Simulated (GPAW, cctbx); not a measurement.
# ZnPb2WS6: deformation density and structure factors from DFT

Question: by how much does bonding change the X-ray structure factors of ZnPb2WS6, how firmly does DFT give the change, and what does a routine refinement make of it?

The start was made by putting kin elements into a known structure type; the compound need not exist, or be stable, in this form. All numbers below are calculated.

**1. Find the equilibrium geometry**

The density hangs on the geometry, so cell and atoms are relaxed first, with the symmetry held. The cutoff is set higher than for the density because stress converges slowly with plane waves.

Settings: GPAW 26.7.0, PBE, 570 eV, 3×3×3 k-points, Fermi–Dirac width 0.05 eV, BFGS to 0.03 eV/Å.

```text
cell
1.0
     0.000000000    4.713500000    4.713500000
     4.713500000    0.000000000    4.713500000
     4.713500000    4.713500000    0.000000000
Pb W Zn S
2 1 1 6
Direct
0.750000000 0.750000000 0.750000000
0.250000000 0.250000000 0.250000000
0.000000000 0.000000000 0.000000000
0.500000000 0.500000000 0.500000000
0.724600000 0.724600000 0.275400000
0.275400000 0.275400000 0.724600000
0.724600000 0.275400000 0.724600000
0.275400000 0.724600000 0.724600000
0.275400000 0.724600000 0.275400000
0.724600000 0.275400000 0.275400000
```

```console
$ OMP_NUM_THREADS=1 mpirun -n 4 gpaw python run.py > gpaw.log
```

```text
BFGS:    0      -41.730386        6.275827
BFGS:    1      -44.524934        4.086221
BFGS:    2      -46.624458        0.504439
BFGS:    3      -46.664191        0.461080
BFGS:    4      -46.674562        0.439951
BFGS:    5      -46.765492        0.076612
BFGS:    6      -46.767293        0.017565
cell  6.7853 6.7853 6.7853  60.00 60.00 60.00
volume 220.896 A^3, largest force 0.017 eV/A, largest stress 0.04 GPa
```

After 6 steps the volume has changed by +5.5 % and the energy by -5.037 eV; the largest stress left is 0.04 GPa. It took 1.9 min on 4 cores of Arm Neoverse V2 (shared host), peak memory 1.4 GiB.

Relaxed structure: Fm-3m (no. 225), a = 9.5958 Å, b = 9.5958 Å, c = 9.5958 Å, α = 90.00°, β = 90.00°, γ = 90.00°.

```
atom  mult.    x    y       z
 Pb1      8  1/4  1/4     3/4
  W1      4    0    0       0
 Zn1      4  1/2    0       0
  S1     24    0    0  0.7536
```

**2. The all-electron density**

X-rays see the whole electron density, so the PAW density is rebuilt with its core regions. Subtracting spherical free atoms from the same code cancels the cores and leaves the deformation density Δρ, the part due to bonding.

Settings: PBE, 450 eV, 4×4×4 k-points, Fermi–Dirac width 0.05 eV; primitive cell of 10 atoms.

```console
$ OMP_NUM_THREADS=1 mpirun -n 4 gpaw python run.py > gpaw.log
```

```text
|iter:   1|       0s |  -50.396899 | +0.20 |       |
|iter:   2|       2s |  -49.534587 | -0.49 | -1.05 |
|iter:   3|       3s |  -47.001364 | -0.55 | -1.11 |
...
|iter:  10|      13s |  -46.713084c| -5.88 | -4.33c|
|iter:  11|      15s |  -46.713085c| -6.75 | -4.89c|
|iter:  12|      16s |  -46.713085c| -7.84c| -5.55c|
```

```text
grid (70, 70, 70)  electrons 364.000  moved by bonding 2.162 e
deformation density beyond 0.5 A of the nuclei: max 0.156, min -0.138 e/A^3
atom        x       y       z   Voronoi charge  moment
Pb1    0.7500  0.7500  0.7500      0.519       0.00
Pb2    0.2500  0.2500  0.2500      0.519       0.00
W 3    0.0000  0.0000  0.0000      0.376       0.00
Zn4    0.5000  0.5000  0.5000      0.353       0.00
S 5    0.7536  0.7536  0.2464     -0.295       0.00
S 6    0.2464  0.2464  0.7536     -0.295       0.00
S 7    0.7536  0.2464  0.7536     -0.295       0.00
S 8    0.2464  0.7536  0.7536     -0.295       0.00
S 9    0.2464  0.7536  0.2464     -0.295       0.00
S 10   0.7536  0.2464  0.2464     -0.295       0.00
mean inner potential of superposed free atoms 16.380 V
total magnetic moment 0.000 muB
```

Deformation density in a plane through the shortest contact of the W atom at the origin, in 0.01 e/Å³ (clipped at ±99); x from -1.6 to 4.0 Å, y from 2.4 down to -2.4 Å:

```text
  0   1   2  -1   .   .   1   2   1   0  -1  -1  -1   0   1   2
  0   1   2   0   .   .   1   2   1   0  -1  -1   0   0   1   3
  0   1   3   8  13  12   6   2   0   0   0   0   0   0   1   2
  1   1   1   6  11  10   4   1   1   1   1   2   1   1   0   0
  4   2  -4  -7  -1  -3  -7  -1   3   4   2   2   3   2   0  -3
 10   8  -4  -8   .  -2  -8   1  10   7  -2   .   2   5   2  -5
 13  13   1   2   .   .   1   4  15   8   .   .   0   6   3  -6
 10   8  -4  -8   .  -2  -8   1  10   7  -2   .   2   5   2  -5
  4   2  -4  -7   0  -3  -7  -1   3   3   2   2   3   2   0  -3
  1   1   1   6  11  10   4   1   1   1   1   2   1   1   0   0
  0   1   3   9  13  12   6   2   0   0   0   0   0   0   1   2
  0   1   2   0   .   .   1   2   1   0  -1  -1   0   0   1   3
  0   1   2  -1   .   .   1   2   1   0  -1  -1  -1   0   1   2
```

Atoms in or within 0.15 Å of the plane: W (0.0, 0.0), S (2.4, 0.0), S (0.0, 2.4), S (0.0, -2.4) Å. Dots mark points within about 0.45 Å of a nucleus; large values next to them are atomic features.

S gains most (-0.29 e) and Pb loses most (+0.52 e); S is the most electronegative element, but the order of the others doesn't follow electronegativity. Such charges fall far short of formal ones, since overlapping free atoms already put density on their neighbours. Along the shortest contact from the W atom at the map's origin, W–S at 2.36 Å, Δρ is +0.11 e/Å³ at the midpoint and highest, +0.15, 1.41 Å from W (points within 0.5 Å of a nucleus left out): a bond charge, the mark of covalency, pulled towards S. At the midpoints of other shortest contacts it is +0.04 (Zn–S, 2.43 Å), +0.01 (S–S, 3.34 Å) and 0.00 (Pb–S, 3.39 Å) e/Å³. Point values carry grid noise of about 0.01 e/Å³. The run needed 12 iterations, 26 s.

**3. From the density to structure factors**

The Fourier components of Δρ, added to those of the free atoms, give the static X-ray structure factors; the Mott–Bethe relation turns them into the Fourier components V of the potential that fast electrons feel.

```text
static structure factors of the conventional cell: F in electrons, V (Mott-Bethe) in volts
   h  k  l      d  |F| table  |F| free   |F| DFT   change   |V| free  |V| DFT  change %
   1  1  1  5.5401   176.770   176.576   177.110    0.534     1.303    1.218     -6.5
   0  2  0  4.7979   116.634   116.036   113.956   -2.081     0.498    0.249    -49.9
   0  2  2  3.3926   859.965   859.316   856.109   -3.207     5.072    5.264      3.8
   1  3  1  2.8932   154.587   154.565   154.521   -0.044     0.804    0.806      0.2
   2  2  2  2.7701   492.890   493.406   496.936    3.530     5.182    5.042     -2.7
   0  4  0  2.3990  1155.188  1154.817  1155.303    0.486     8.976    8.961     -0.2
   1  3  3  2.2014   139.565   139.597   138.896   -0.701     0.549    0.566      3.2
   0  4  2  2.1457   119.850   120.405   121.524    1.119     0.191    0.218     14.0
   2  4  2  1.9587   765.824   764.547   764.532   -0.015     3.566    3.567      0.0
   3  3  3  1.8467   127.579   127.607   126.813   -0.795     0.392    0.406      3.6
   1  5  1  1.8467   155.359   155.438   155.509    0.071     0.725    0.723     -0.2
   0  4  4  1.6963  1022.410  1021.623  1020.851   -0.772     6.468    6.480      0.2
   1  5  3  1.6220   143.195   143.277   143.090   -0.187     0.566    0.568      0.5
   2  4  4  1.5993   115.839   116.653   118.179    1.526     0.049    0.070     41.0
```

The largest X-ray change is +3.53 e on 222, 0.7 % of |F|. For electrons V goes as (Z − F)/g², so a change of F counts against Z − F, which is small at low angle and wherever the atoms' terms cancel: |V| of 020 moves by -49.9 % (0.50 to 0.25 V) against -1.8 % in |F|. The last three rows still change by up to 1.53 e; the table stops while the angles are still low. The tabulated Hartree–Fock atoms differ from the free DFT atoms by up to 1.28 e, so the choice of reference atom matters too.

**4. Which functional?**

The same geometry is run with other functionals, to see whether the bonding signal is larger than the spread between approximations. Free atoms are LDA for LDA and PBE otherwise. Any other changed setting is in the row's label.

| run | ΔF 222 (e) | ΔF 022 (e) | ΔF 020 (e) | q(S) (e) | moved (e) | time |
| --- | --- | --- | --- | --- | --- | --- |
| PBE | +3.530 | -3.207 | -2.081 | -0.295 | 2.162 | 26 s |
| LDA | +3.071 | -3.001 | -1.957 | -0.273 | 1.999 | 24 s |
| revPBE | +3.686 | -3.263 | -2.148 | -0.304 | 2.284 | 26 s |

At the base's settings ΔF(222) spans +3.071 to +3.686 e, a spread of 17 % of the PBE value; over the three listed reflections the spread is at most 17 %, so sign and size hold across the functionals. Times are from shared hosts.

**5. Refining ordinary atoms against data with bonding**

Routine crystallography fits spherical atoms. To see the bias, intensities are simulated from tabulated atoms plus the DFT change ΔF, so that bonding alone can misfit (14330 reflections of the full sphere, merged to the counts below, to 0.4 Å, 1 % proportional noise plus counting noise, assumed isotropic U as listed, Δρ smeared by the mean U) and refined with cctbx over different ranges.

```
                    range  data      R1  GooF  U Pb1 (true 0.0029)  U W1 (true 0.003)  U Zn1 (true 0.0043)  U S1 (true 0.0053)  largest shift (Å)  Δρ max, min (e/Å³)
                 all data   415  0.0025  1.00               0.0029             0.0030               0.0043              0.0053             0.0001         0.29, -0.29
 low resolution, d > 0.84    59  0.0022  1.29               0.0029             0.0031               0.0041              0.0053             0.0004         0.16, -0.12
     high order, d < 0.75   335  0.0026  0.95               0.0029             0.0030               0.0043              0.0053             0.0000         0.24, -0.29
occupancies free, d > 0.7    98  0.0022  1.19               0.0029             0.0030               0.0043              0.0053             0.0003         0.12, -0.14
```

With all data GooF is 1.00, so at this noise the bonding hardly shows; the top residual peak lies 0.43 Å from S and 1.93 Å from W. No U is off by more than 3 s.u. at low resolution. With Pb1 held at 1 and the scale free, the other occupancies refine to W1 0.999(0.001), Zn1 1.000(0.002) and S1 1.001(0.003), within three s.u. of full.

**6. Answer**

Bonding moves 2.16 e in the primitive cell of ZnPb2WS6 and changes the structure factors of the conventional cell in the table above by at most 3.53 e (222, 0.7 %), and among reflections above 2 % of the strongest by up to 1.8 % (020). The shortest bond, W–S, has Δρ = +0.11 e/Å³ at its midpoint, a covalent bond charge. At the base's settings ΔF(222) spans +3.071 to +3.686 e, a spread of 17 % of the PBE value; over the three listed reflections the spread is at most 17 %, so sign and size hold across the functionals. With all data GooF is 1.00, so at this noise the bonding hardly shows. Limits: static density, frozen cores, no spin–orbit coupling.

[Outputs are excerpts: Python notices, other lines and further rows are left out; steps that failed or that the build refused (PBEsol, TPSS) are not shown.]

[Logs are printed without paths, hosts, clocks, repeated set-up lines and the standing remarks that a program may print on its own settings, such as how far it seeks lower states.]
